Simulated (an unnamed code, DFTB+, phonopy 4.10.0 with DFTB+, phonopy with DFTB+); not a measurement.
# BeC2 (I4/mmm): cheap methods against DFT phonons, part 2 of 2

Aim: how near do cheap force models come to DFT for the phonons of BeC2 (I4/mmm)?

unnamed code; DFT PBE, scalar-relativistic, plane waves, PAW (first level; the others are named where they enter).

So far, highest frequency (cm⁻¹): step 6 (linear response in the unnamed code) 2043.

The structure was built from a prototype and need not be the compound's stable phase.

## 9. From forces to phonons, DFTB+ GFN1-xTB

Forces over shifts give the constants, symmetry fills in the rest, and the drift of the forces is removed so that the acoustic modes vanish at Γ. Only wavevectors that fit the supercell are exact.

The input, phonons.py:

```python
import numpy as np
import phonopy

ph = phonopy.load('phonopy_disp.yaml', produce_fc=False, is_nac=False)
f = np.load('forces.npy')
ph.forces = f - f.mean(axis=1, keepdims=True)
ph.produce_force_constants()
ph.symmetrize_force_constants()
ph.run_mesh([3, 3, 3], is_gamma_center=True)
m = ph.get_mesh_dict()
for q, w, x in zip(m['qpoints'], m['weights'], m['frequencies']):
    print('q', np.round(q, 4), 'weight', w, 'THz', np.round(x, 3))
ph.run_mesh([15, 15, 15], is_gamma_center=True)
ph.run_thermal_properties(temperatures=[100, 300], cutoff_frequency=0.05)
for t, F, S, C in zip(*ph.thermal_properties.thermal_properties):
    print(f'T {t:.0f} K  F {F:.3f} kJ/mol  S {S:.3f} J/K/mol  Cv {C:.3f} J/K/mol')
```

Run with:

```
> python phonons.py
```

Worked out from the results:

```
share of modes beyond 3i cm⁻¹ on the dense interpolated mesh       : 0.3136
lowest frequency on the path                                       : -421.9 cm⁻¹
highest optical zone-centre mode (no LO-TO term)                   : 2094 cm⁻¹
lowest optical zone-centre mode                                    : -421.9 cm⁻¹
lowest mode on the q mesh (acoustic ones at the zone centre apart) : -421.9 cm⁻¹
```

No LO-TO term; unit eigenvectors of the mass-weighted matrix. Modes at Γ, with each element's share of the kinetic energy (negative means imaginary):

```csv
mode,frequency (cm⁻¹),Be %,C %
1,-421.9,73,27
2,-421.9,73,27
3,0.0,27,73
4,0.0,27,73
5,0.0,27,73
6,341.4,0,100
7,341.4,0,100
8,984.7,73,27
9,2094.1,0,100
```

Frequencies (cm⁻¹) at each irreducible wavevector; negative means imaginary. Frequencies by wavevector:

```csv
q (fractions),star,mode 1,mode 2,mode 3,mode 4,mode 5,mode 6,mode 7,mode 8,mode 9
0 0 0,1,-421.9,-421.9,0,0,0,341.4,341.4,984.6,2094
0.3333 0 0,8,-327.4,-255.1,60.53,66.16,312.8,323,410,928.8,2101
0.3333 0.3333 0,8,-305.8,-301.5,-45.88,175.5,324.3,334.8,427.6,909,2101
-0.3333 0.3333 0,4,-409.2,-239.4,-190.8,-137.3,287.2,302.1,353.1,1012,2095
-0.3333 0.3333 0.3333,4,-273.5,-240.3,-194.6,216.5,261,288.2,292.3,1021,2095
-0.3333 -0.3333 0.3333,2,-304.5,-304.5,151,151,328.8,328.8,454.4,891.2,2104
```

Phonopy, no LO-TO term. The phonon branches at the labelled points (cm⁻¹):

```csv
point,branch 1,branch 2,branch 3,branch 4,branch 5,branch 6,branch 7,branch 8,branch 9
Γ,-422,-422,0,0,0,341,341,985,2094
halfway,-413,-230,-160,-115,196,307,349,1007,2095
X,-406,-271,-212,-155,264,358,365,1014,2095
halfway,-390,-292,-143,223,288,348,351,953,2098
P,-345,-345,79,79,338,338,533,844,2102
halfway,-324,-286,94,106,321,326,539,854,2103
N,-313,-209,134,148,298,309,545,863,2104
halfway,-354,-305,-82,-23,289,332,336,961,2098
Γ,-422,-422,0,0,0,341,341,985,2094
halfway,-323,-323,16,16,338,338,528,854,2105
M,-292,-292,-190,262,262,278,278,1014,2094
halfway,-291,-288,-190,264,264,276,278,1014,2094
S,-286,-278,-192,267,268,269,276,1016,2094
jump to S0,-286,-278,-192,267,268,269,276,1016,2094
halfway,-313,-231,-172,121,142,317,321,1016,2095
Γ,-422,-422,0,0,0,341,341,985,2094
jump to X,-406,-271,-212,-155,264,358,365,1014,2095
halfway,-310,-268,-207,-88,265,334,335,1018,2095
R,-282,-268,-194,235,264,284,289,1017,2094
jump to G,-282,-268,-194,235,264,284,289,1017,2094
halfway,-290,-285,-191,262,268,268,281,1015,2094
M,-292,-292,-190,262,262,278,278,1014,2094
```

The phonon density of states has structure finer than the step of the table below, so its rows give means over 100 cm⁻¹, whole bins alone (the curve runs from -432 to 2179 cm⁻¹). Peaks (cm⁻¹: height): Be -284.1: 0.0142, 996.5: 0.00545; C -103.5: 0.00558, 323.4: 0.0312, 2096.6: 0.0207.

Phonopy on the run's constants, 19x19x21 mesh, Gaussian sigma 18.6 cm-1. Phonon density of states against wavenumber; means over each step; values in 1/cm⁻¹/cell:

```csv
wavenumber (cm⁻¹),Be,C
-300,0.0118,9.4e-4
-200,0.00365,0.00141
-100,0.00108,0.00447
0,2.3e-4,0.00168
100,4.2e-4,0.00570
200,4.9e-4,0.00696
300,7.1e-4,0.0190
400,3.5e-4,0.00445
500,1.6e-4,0.00237
600,5.7e-6,2.9e-4
700,0,0
800,5.1e-4,2.1e-5
900,0.00368,5.7e-4
1000,0.00377,0.00138
1100,5.8e-5,2.3e-5
1200,0,0
1300,0,0
1400,0,0
1500,0,0
1600,0,0
1700,0,0
1800,0,0
1900,0,0
2000,2.7e-7,9.9e-5
2100,5.8e-5,0.00977
```

The thermal lines of the log leave the imaginary modes out and are not taken as results.

The highest mode goes from 2043 cm⁻¹ in the first level to 2106 cm⁻¹ in the same cell, which was relaxed with PBE and not with GFN1-xTB.

## 10. The two compared: unnamed-code PBE and DFTB+ GFN1-xTB

Modes are matched by rank at each shared wavevector, so modes of unlike symmetry can be paired where their order differs.

Worked out from the results:

```
root-mean-square difference : 122.1 cm⁻¹
largest difference          : 361.6 cm⁻¹
```

The 12 of 51 modes that differ most. Frequencies side by side:

```csv
q (reciprocal lattice),mode,unnamed-code PBE (cm⁻¹),DFTB+ GFN1-xTB (cm⁻¹)
0 0 0,1,-317.5,-421.9
0 0 0,2,-317.5,-421.9
0 0 0,8,1112,984.6
0 0 0.3333,3,96.08,-190.8
0 0 0.3333,4,113.4,-137.3
0 0.3333 0,2,106.5,-255.1
0 0.3333 0,4,180.6,66.16
0 0.3333 0.3333,2,-188.3,-301.5
0 0.3333 0.3333,3,153.3,-45.88
0.3333 0.3333 -0.3333,3,253.7,151
0.3333 -0.3333 0.3333,2,-118.7,-240.3
0.3333 -0.3333 0.3333,3,160.4,-194.6
```

Differences on the mesh leave out the acoustic modes at Γ and count each listed wavevector once.

The largest difference on the solved modes is 361.6 cm⁻¹, 18 % of the first level's highest frequency, between 106 and 255i cm⁻¹ as paired by rank.

## 11. The level's own cell, DFTB+ GFN1-xTB

A level has its own equilibrium cell, which is sought here; levels that aren't relaxed below take the first one's cell. 

The input, relax.py:

```python
import os
import numpy as np
from ase.io import read, write
from ase.units import Rydberg
from ase.calculators.dftb import Dftb
from ase.constraints import FixSymmetry
from ase.optimize import BFGS
from ase.filters import FrechetCellFilter

def calculator(label):
    return Dftb(label=label, directory=label, kpts={'size': (8, 8, 8), 'gamma': True}, Hamiltonian_='xTB', Hamiltonian_Method='GFN1-xTB', Hamiltonian_SCCTolerance=1e-8, Hamiltonian_MaxSCCIterations=200, Hamiltonian_Filling='Fermi { Temperature [K] = 300 }', Hamiltonian_Mixer='Broyden { MixingParameter = 0.1 }')

atoms = read('POSCAR')
atoms.set_constraint(FixSymmetry(atoms))
atoms.calc = calculator('relax')
opt = BFGS(FrechetCellFilter(atoms), trajectory='relax.traj')
if not opt.run(fmax=0.002, steps=60):
    raise RuntimeError('relaxation not converged')
print('cell', atoms.cell.cellpar().round(4), 'volume per atom', round(atoms.get_volume() / len(atoms), 4))
atoms.set_constraint()
if not os.environ.get('OMPI_COMM_WORLD_RANK', '0').strip('0'):
    write('POSCAR_relaxed', atoms, format='vasp', direct=True, parallel=False)
```

The input, POSCAR:

```
Be C 
 1.0000000000000000
    -1.9491028413886977    1.9491028413886977    2.3109644898461097
     1.9491028413886977   -1.9491028413886977    2.3109644898461097
     1.9491028413886977    1.9491028413886977   -2.3109644898461097
 Be  C  
   1   2
Direct
  0.0000000000000000  0.0000000000000000  0.0000000000000000
  0.6347028379255272  0.6347028379255271  0.0000000000000000
  0.3652971620744725  0.3652971620744725 -0.0000000000000000
```

Run with:

```
> OMP_NUM_THREADS=2 python relax.py
```

Relaxation path:

```csv
step,energy less that of the first step (eV),largest force (eV/Å),volume (Å³)
1,0.0000,1.1864,35.12
2,0.0156,2.3341,35.18
3,-0.0120,0.0126,35.28
4,-0.0158,0.0776,35.43
5,-0.1181,2.2093,41.45
6,-0.1243,2.0757,41.27
7,-0.2095,0.7852,42.80
8,-0.2280,0.2785,44.81
9,-0.2347,0.1884,46.20
10,-0.3200,0.3076,52.70
11,-0.1688,1.0184,59.85
12,-0.3161,0.4221,54.43
13,-0.2456,0.0134,47.71
14,-0.2870,0.0133,50.32
15,-0.2525,0.4392,56.90
16,-0.3202,0.0803,52.43
17,-0.3251,0.1456,53.37
18,-0.3252,0.1141,53.26
19,-0.3253,0.0630,53.25
20,-0.3253,0.0048,53.26
21,-0.3253,0.0001,53.26
```

```csv
cell as run,before,after,change
a (Å),3.597,4.109,+14.2 %
b (Å),3.597,4.109,+14.2 %
c (Å),3.597,4.109,+14.2 %
α (°),114.38,107.92,-5.6 %
β (°),114.38,107.92,-5.6 %
γ (°),100.05,112.63,+12.6 %
volume (Å³/atom),11.71,17.75,+51.7 %
```

The relaxed structure:

```xyz
3
Lattice="-2.4173 2.4173 2.2788 2.4173 -2.4173 2.2788 2.4173 2.4173 -2.2788" Properties=species:S:1:pos:R:3 pbc="T T T"
Be    0.0000    0.0000    0.0000
C     0.0000    0.0000    2.8899
C     0.0000    0.0000    1.6676
```

Numbers from this step:

```
volume per atom : 17.75 Å³
```

Its volume is 51.7 % above that of the first level.

## 12. Displaced cells, DFTB+ GFN1-xTB (own cell)

The input, forces.py:

```python
import os
import numpy as np
from ase.io import read, write
from ase.units import Rydberg
from ase.calculators.dftb import Dftb
from glob import glob

def calculator(label):
    return Dftb(label=label, directory=label, kpts={'size': (3, 3, 3), 'gamma': True}, Hamiltonian_='xTB', Hamiltonian_Method='GFN1-xTB', Hamiltonian_SCCTolerance=1e-8, Hamiltonian_MaxSCCIterations=200, Hamiltonian_Filling='Fermi { Temperature [K] = 300 }', Hamiltonian_Mixer='Broyden { MixingParameter = 0.1 }')

forces = []
for name in sorted(glob('POSCAR-*')):
    atoms = read(name, format='vasp')
    atoms.calc = calculator(name.replace('POSCAR', 'disp'))
    forces.append(atoms.get_forces())
    print(name, 'energy', round(atoms.get_potential_energy(), 6), 'eV  largest force', round(float(abs(forces[-1]).max()), 5), 'eV/A', flush=True)
np.save('forces.npy', np.array(forces))
```

The input, POSCAR:

```
Be C 
 1.0000000000000000
    -2.4173384999999996    2.4173385000000001    2.2787596000000003
     2.4173385000000001   -2.4173385000000005    2.2787596000000008
     2.4173385000000005    2.4173385000000014   -2.2787596000000003
 Be  C  
   1   2
Direct
  0.0000000000000000  0.0000000000000000  0.0000000000000000
  0.6341058000000003  0.6341058000000002 -0.0000000000000000
  0.3658942000000000  0.3658942000000000  0.0000000000000000
```

The input, displace.py:

```python
import phonopy
from phonopy.interface.calculator import read_crystal_structure, write_supercells_with_displacements
cell, info = read_crystal_structure('POSCAR', interface_mode='vasp')
ph = phonopy.Phonopy(cell, supercell_matrix=[3, 3, 3], primitive_matrix='P')
ph.generate_displacements(distance=0.01)
write_supercells_with_displacements('vasp', ph.supercell, ph.supercells_with_displacements)
ph.save('phonopy_disp.yaml')
print(len(ph.supercells_with_displacements), 'displaced supercells of', len(ph.supercell), 'atoms')
```

Run with:

```
> python displace.py
> OMP_NUM_THREADS=2 python forces.py
```

The largest force components lie between 0.18 and 0.63 eV/Å.

## 13. Force constants by phonopy, DFTB+ GFN1-xTB (own cell)

phonons.py is that of step 9.

Run with:

```
> python phonons.py
```

Numbers from this step:

```yaml
share_of_modes_beyond_3i_cm_minus1_on_the_dense_interpolated_mesh: 0
mean_frequency: 608.1 cm⁻¹
debye_temperature_second_moment: 1603 K
logarithmic_mean_frequency: 425.1 cm⁻¹
lowest_frequency_on_the_path: 0 cm⁻¹
highest_optical_zone_centre_mode_no_lo_to_term: 2177 cm⁻¹
lowest_optical_zone_centre_mode: 302.0 cm⁻¹
lowest_mode_on_the_q_mesh_acoustic_ones_at_the_zone_centre_apart: 121.3 cm⁻¹
zero_point_energy_per_atom: 113.1 meV
heat_capacity_at_300_k: 16.28 J/(mol atoms K)
vibrational_entropy_at_300_k: 14.76 J/(mol atoms K)
```

No LO-TO term; unit eigenvectors of the mass-weighted matrix. The modes at Γ (shares of kinetic energy by element, %):

```csv
mode,frequency (cm⁻¹),Be %,C %
1,0.0,27,73
2,0.0,27,73
3,0.0,27,73
4,302.0,73,27
5,302.0,73,27
6,331.6,0,100
7,331.6,0,100
8,1129.7,73,27
9,2176.6,0,100
```

Displacements in mode 4 (302.0 cm⁻¹), the largest set to 1:
```
Be1 -0.09  1.00  0.00
C2   0.04 -0.38  0.00
C3   0.04 -0.38  0.00
```

Displacements in mode 9 (2176.6 cm⁻¹), the largest set to 1:
```
Be1  0.00  0.00  0.00
C2   0.00  0.00  1.00
C3   0.00  0.00 -1.00
```

Frequencies (cm⁻¹) at each irreducible wavevector; negative means imaginary. Frequencies by wavevector:

```csv
q (fractions),star,mode 1,mode 2,mode 3,mode 4,mode 5,mode 6,mode 7,mode 8,mode 9
0 0 0,1,0,0,0,302,302,331.6,331.6,1130,2177
0.3333 0 0,8,134.8,200.1,204.5,323.1,393.2,436.9,524.4,1045,2185
-0.6667 0.3333 0,8,202.2,224.1,321.4,329.8,436,443,519.3,1038,2183
-0.3333 0.3333 0,4,162.5,181.3,250.2,327.9,340.8,418.7,463.1,1119,2176
-0.3333 0.3333 0.3333,4,137,219.1,243.9,317.4,327.3,338.2,451.4,1114,2175
-0.3333 -0.3333 0.3333,2,121.3,121.3,251.4,251.4,384.4,384.4,515.4,1038,2182
```

Phonopy, no LO-TO term. The phonon branches at the labelled points (cm⁻¹):

```csv
point,branch 1,branch 2,branch 3,branch 4,branch 5,branch 6,branch 7,branch 8,branch 9
Γ,0,0,0,302,302,332,332,1130,2177
halfway,137,165,214,331,337,376,415,1125,2177
X,183,189,279,323,344,461,505,1110,2176
halfway,208,217,242,317,330,397,422,1111,2175
M,145,145,219,312,312,348,348,1104,2174
halfway,116,195,240,322,329,336,487,1122,2176
Γ,0,0,0,302,302,332,332,1130,2177
halfway,124,124,195,195,400,400,625,987,2187
Z,144,144,234,309,309,350,350,1102,2174
jump to Z0,144,144,234,309,309,350,350,1102,2174
halfway,144,144,223,312,312,348,348,1103,2174
M,145,145,219,312,312,348,348,1104,2174
jump to X,183,189,279,323,344,461,505,1110,2176
halfway,192,250,336,336,416,464,488,1067,2180
P,209,209,340,340,466,466,624,981,2186
halfway,198,210,292,340,415,468,627,989,2187
N,152,187,216,341,397,470,630,996,2188
halfway,112,188,220,299,386,395,430,1079,2182
Γ,0,0,0,302,302,332,332,1130,2177
```

The phonon density of states has structure finer than the step of the table below, so its rows give means over 100 cm⁻¹, whole bins alone (the curve runs from -10 to 2263 cm⁻¹). Peaks (cm⁻¹: height): Be 461.8: 0.0123, 1105.1: 0.00696; C 204.4: 0.0243, 333.1: 0.0262, 2177.3: 0.0231.

Phonopy on the run's constants, 17x17x17 mesh, Gaussian sigma 16.2 cm-1. The phonon density of states by wavenumber; means over each step; values in 1/cm⁻¹/cell:

```csv
wavenumber (cm⁻¹),Be,C
100,0.00112,0.00268
200,0.00257,0.0175
300,0.00339,0.0160
400,0.00908,0.00765
500,0.00540,0.00181
600,1.3e-4,0.00250
700,5.9e-7,9.0e-5
800,0,0
900,1.5e-5,2.2e-7
1000,0.00344,3.3e-4
1100,0.00469,0.00144
1200,6.6e-5,2.3e-5
1300,0,0
1400,0,0
1500,0,0
1600,0,0
1700,0,0
1800,0,0
1900,0,0
2000,0,0
2100,2.0e-6,4.4e-4
2200,6.5e-5,0.00949
```

Harmonic thermodynamic functions per atom, summed over the density of states scaled to three modes an atom; melting is ignored. Thermodynamic functions:

```csv
T (K),F_vib (meV/atom),S (J/mol-atom/K),C_V (J/mol-atom/K)
0,113.1,0,0
50,113.1,0.334,1.132
100,112.4,2.43,5.651
200,106.6,8.832,12.82
300,94.32,14.76,16.28
400,76.37,19.73,18.22
500,53.68,23.95,19.5
600,26.93,27.59,20.44
700,-3.36,30.8,21.17
800,-36.79,33.66,21.75
900,-73.05,36.25,22.22
1000,-111.9,38.62,22.6
```

The top of the spectrum, reached at another wavevector, goes from 2043 cm⁻¹ in the first level to 2188 cm⁻¹, in a cell 51.7 % larger. The imaginary modes of the first level are gone.

## 14. The two compared: unnamed-code PBE and DFTB+ GFN1-xTB (own cell)

Modes are paired by rank here, not by symmetry.

Numbers from this step:

| Item | Value |
| --- | --- |
| root-mean-square difference | 222.3 cm⁻¹ |
| largest difference | 619.5 cm⁻¹ |

The 12 of 51 modes that differ most. Frequencies side by side:

```csv
q (reciprocal lattice),mode,unnamed-code PBE (cm⁻¹),DFTB+ GFN1-xTB (own cell) (cm⁻¹)
0 0 0,1,-317.5,302
0 0 0,2,-317.5,302
0 0 0.3333,1,-332.1,162.5
0 0 0.3333,2,-164.4,181.3
0 0 0.3333,4,113.4,327.9
0 0.3333 0,1,-236,134.8
0 0.3333 0.3333,1,-264.8,202.2
0 0.3333 0.3333,2,-188.3,224.1
0.3333 0.3333 -0.3333,1,-268.8,121.3
0.3333 0.3333 -0.3333,2,-268.8,121.3
0.3333 -0.3333 0.3333,1,-216.6,137
0.3333 -0.3333 0.3333,2,-118.7,219.1
```

Differences on the mesh leave out the acoustic modes at Γ and count each listed wavevector once.

The largest difference on the solved modes is 619.5 cm⁻¹, 30 % of the first level's highest frequency, between 318i and 302 cm⁻¹ as paired by rank.

## 15. The level's own cell, DFTB+ GFN2-xTB

A level has its own equilibrium cell, which is sought here; levels that aren't relaxed below take the first one's cell. Extended tight binding keeps a minimal basis and fitted matrix elements, to save cost against DFT; its parameters were fitted to molecules.

This step: GFN2-xTB tight binding, periodic (DFTB+ 25.1).

relax.py: that of step 11 with these lines changed.

```diff
@@ -10,3 +10,3 @@
 def calculator(label):
-    return Dftb(label=label, directory=label, kpts={'size': (8, 8, 8), 'gamma': True}, Hamiltonian_='xTB', Hamiltonian_Method='GFN1-xTB', Hamiltonian_SCCTolerance=1e-8, Hamiltonian_MaxSCCIterations=200, Hamiltonian_Filling='Fermi { Temperature [K] = 300 }', Hamiltonian_Mixer='Broyden { MixingParameter = 0.1 }')
+    return Dftb(label=label, directory=label, kpts={'size': (8, 8, 8), 'gamma': True}, Hamiltonian_='xTB', Hamiltonian_Method='GFN2-xTB', Hamiltonian_SCCTolerance=1e-8, Hamiltonian_MaxSCCIterations=200, Hamiltonian_Filling='Fermi { Temperature [K] = 300 }', Hamiltonian_Mixer='Broyden { MixingParameter = 0.1 }')
```

The input, POSCAR:

```
Be C 
 1.0000000000000000
    -1.9491028413886977    1.9491028413886977    2.3109644898461097
     1.9491028413886977   -1.9491028413886977    2.3109644898461097
     1.9491028413886977    1.9491028413886977   -2.3109644898461097
 Be  C  
   1   2
Direct
  0.0000000000000000  0.0000000000000000  0.0000000000000000
  0.6347028379255272  0.6347028379255271  0.0000000000000000
  0.3652971620744725  0.3652971620744725 -0.0000000000000000
```

Run with:

```
> OMP_NUM_THREADS=2 python relax.py
```

The run was cut off at its time limit.

The time allotted to this level ran out, so this level gives no phonons.

## 16. All levels side by side

Results are set side by side.

The reference's highest value is that of its solved modes. Ladder, by row:

```csv
level,volume (Å³/atom),highest (cm⁻¹),mean of the real modes (cm⁻¹),"deepest imaginary point, path included (cm⁻¹; 0: none)",zero-point energy (eV/cell),CPU time (s)
unnamed-code PBE,11.71,2043,654.2,-350.6,–,281.4
DFTB+ GFN1-xTB,11.71,2106,680,-421.9,–,–
DFTB+ GFN1-xTB (own cell),17.75,2188,608.1,0,0.3393,–
```

The highest mode spans 2043.2 to 2187.5 cm⁻¹ over the rows.

## 17. Results

| Property | Result |
| --- | --- |
| space group after relaxation | I4/mmm |
| volume per atom | 11.7 Å³ |
| gap on the k-mesh | 2.88 eV |
| highest optical zone-centre mode (no LO-TO term) (first level) | 2005 cm⁻¹ |
| lowest mode on the q mesh (acoustic ones at the zone centre apart) (first level) | -332.1 cm⁻¹ |
| highest frequency, unnamed-code PBE | 2043 cm⁻¹ |
| highest frequency, DFTB+ GFN1-xTB | 2106 cm⁻¹ |
| highest frequency, DFTB+ GFN1-xTB (own cell) | 2188 cm⁻¹ |

In words: In the first level's cell, DFTB+ GFN1-xTB misses unnamed-code PBE by 6.0 % of its highest frequency (root mean square). Each in its own relaxed cell, DFTB+ GFN1-xTB misses unnamed-code PBE by 11 % of its highest frequency (root mean square). With unnamed-code PBE, BeC2 is unstable, with a mode at 332i cm⁻¹, and its spectrum reaches 2043 cm⁻¹. Imaginary modes count as negative numbers here; near zero a small change of the force constants moves a frequency far, so these shares overstate differences in soft modes and another measure could rank the levels otherwise. Where modes are paired by rank, a crossing of modes can hide larger changes than these shares show. No phonons were obtained from DFTB+ GFN2-xTB. On stability, DFTB+ GFN1-xTB (own cell) disagrees with the reference. No LO-TO term was added to the displaced-cell results, so polar modes near Γ lack their splitting. Fitted and semiempirical models are trusted only near the systems that they were fitted to. These are harmonic frequencies at zero temperature: anharmonic shifts and linewidths and thermal expansion are left out. The structure is a hypothetical one, built on a prototype.

[Host names and launcher messages were left out of these logs when they were recorded.]

[Logs are printed without paths, hosts, clocks, repeated set-up lines and the standing remarks that a program may print on its own settings, such as how far it seeks lower states.]

[Hosts, paths, dates, database ids (printed as entryN), source tags and the programs' standing remarks are cut or masked in the printed files.]
